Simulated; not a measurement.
Entries from a set of simulations; values are calculated unless marked as measured.

**1T-ZrSe2/h-AlN heterobilayer (77 atoms): repeated cells from small to large**

The cell holds 77 atoms: 13 Zr, 26 Se, 19 Al and 19 N. Its edges and angles: a = 13.618 Å, b = 13.618 Å, c = 22.410 Å, α = 90.0°, β = 90.0°, γ = 120.0°. It derives from ZrSe2 and AlN. 13 cells of 1T-ZrSe2 (a = 3.77 A, strained +0.19 %) and 19 cells of h-AlN (a = 3.13 A, -0.19 %) on one hexagonal cell, twist 9.52 deg; facing atoms 3.23 A apart; 16 A of vacuum; displaced by a Gaussian of 0.01 A. Regions: layer 1, 39 atoms (13 Zr and 26 Se); layer 2, 38 atoms (19 Al and 19 N). Vacuum lies along c.

- method: Kohn-Sham DFT, PBE+D3(BJ), PAW (set soft_2, large core), plane waves (and 1 further level or step)
- program: unnamed code
- settings of one run: cutoff 420 eV, 3×3×1 k-mesh, Fermi-Dirac occupations, smearing width 0.05 eV, threads 5, outputs asked (dos, eigenvalues, forces, populations), repeats 1×1×1, PAW set soft 2
- cost: 7 runs, 3.1 min in all on 1 × NVIDIA H100 80GB HBM3 with 5 threads of AMD EPYC 7R13 (Zen 3), shared host (the runs of this entry)
- notes: The program’s warnings: datasets by core. Each time is a single run, so ratios and crossover are rough. The highest filled and lowest empty levels differ by 0.561 eV (on the run’s k-points); a semilocal functional tends to put such gaps too low. The geometry was built by rule, was displaced at random and isn’t relaxed at this level: its force components are 0.25 eV/Å r.m.s. Beside vacuum, support functions can miss their usual error bounds without a warning.
- free energy per atom: -1805.6514 eV/atom
- r.m.s. force component: 0.2494 eV/Å
- spacing of highest filled and lowest empty level: 0.5615 eV
- wall time of the 7 DFT runs: 3.1 min

Repeating the cell at Γ samples more k-points: in plane waves the energy difference from the dense mesh goes from 3.85 meV/atom at 77 atoms to 0.241 at 308, and the force difference from 18 to 0.53 meV/Å. With plane waves, the time grows as the 1.0 power of the atom count between the two largest sizes, 77 and 308 atoms. The smaller run is short enough for fixed overheads to flatten this slope.

[Hosts, paths, dates, database ids (printed as entryN), source tags and the programs' standing remarks are cut or masked in the printed files.]
